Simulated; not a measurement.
# 2H-TaSSe bilayer, AA: dipole of the cell against applied field, fitted and tested on a withheld row

System: 2H-TaSSe bilayer, AA, 2 Se, 2 Ta and 2 S in the cell. Cell as run: a = 3.369, b = 3.369, c = 27.901 Å, angles 90.0, 90.0, 120.0°, 6 atoms. From the study “2H-TaSSe bilayer (AA) in a perpendicular field”.

Method: plane-wave DFT, PBE-D3(BJ), built-in PAW; response to a field along the normal, atoms held. The program's warnings: xc potential rough in thin density. There is no gap over 0.03 eV, with or without the field. The first relaxation ran with spin and lost its moment, and the later runs have none; other magnetic states were not tried. Spin-orbit coupling is left out, which matters for the bands of elements this heavy.

The table, with one value held back:

```csv
applied field (V/Å),dipole of the cell (e·Å)
-0.05,-0.0468
0,-0.0144
0.05,0.0181
0.1,?
0.2,0.1156
0.3,0.1806
```

Fit the rows given and predict the dipole of the cell at applied field = 0.1 V/Å.

**Law.** In a weak field the induced dipole is proportional to the field, so the points should lie on a straight line whose intercept is the permanent dipole. In symbols, p = c0 + c1 F, with dipole of the cell in e·Å.

**Fit.** Least squares on 5 rows: the means are 0.1 for F and 0.05062 for the value; the sums about the means are Sxx = 0.085 and Sxy = 0.055235. So c1 = Sxy/Sxx = 0.649824 and c0 = 0.05062 − c1 × 0.1 = -0.014362.

```csv
applied field (V/Å),computed,fit,computed − fit
-0.05,-0.0468,-0.04685,0.00005
0,-0.0144,-0.01436,-0.00004
0.05,0.0181,0.01813,-0.00003
0.2,0.1156,0.11560,0.00000
0.3,0.1806,0.18059,0.00001
```

The slope, 0.65 e Å²/V, is the response of the cell; times 14.40 eV Å it is a polarisability volume α of 9.36 Å³. Over the cell's area of 9.832 Å², 4πα/A = 12 Å, which in a slab model is d (1 − 1/ε).

**Prediction.** At applied field = 0.1 V/Å the law predicts 0.05062 e·Å. The computed value is 0.0506 e·Å, within one unit of its last digit of the prediction. The row lies between fitted rows, so this is an interpolation. The miss is of the size of the rounding of the printed values.

Measured cost of this study's runs, whether or not they are used above (PBE-D3(BJ), TaSeS, 6 atoms, k-mesh 18×18×1, cutoff 420 eV), all on 4 threads of Intel Xeon Platinum 8259CL at 2.50GHz (Skylake/Cascade Lake), shared host:

| run | runs | wall time |
| --- | --- | --- |
| SCF, bands and DOS | 2 | 39 to 43 s each |
| SCF and bands | 4 | 18 to 19 s each |

[Logs are printed without paths, hosts, clocks, repeated set-up lines and the standing remarks that a program may print on its own settings, such as how far it seeks lower states.]

[Hosts, paths, dates, database ids (printed as entryN), source tags and the programs' standing remarks are cut or masked in the printed files.]

[Maps of the electrostatic potential energy from the program leave out the sawtooth potential of an applied field or a dipole correction, so their vacuum need not be flat; planar profiles and work functions include it.]
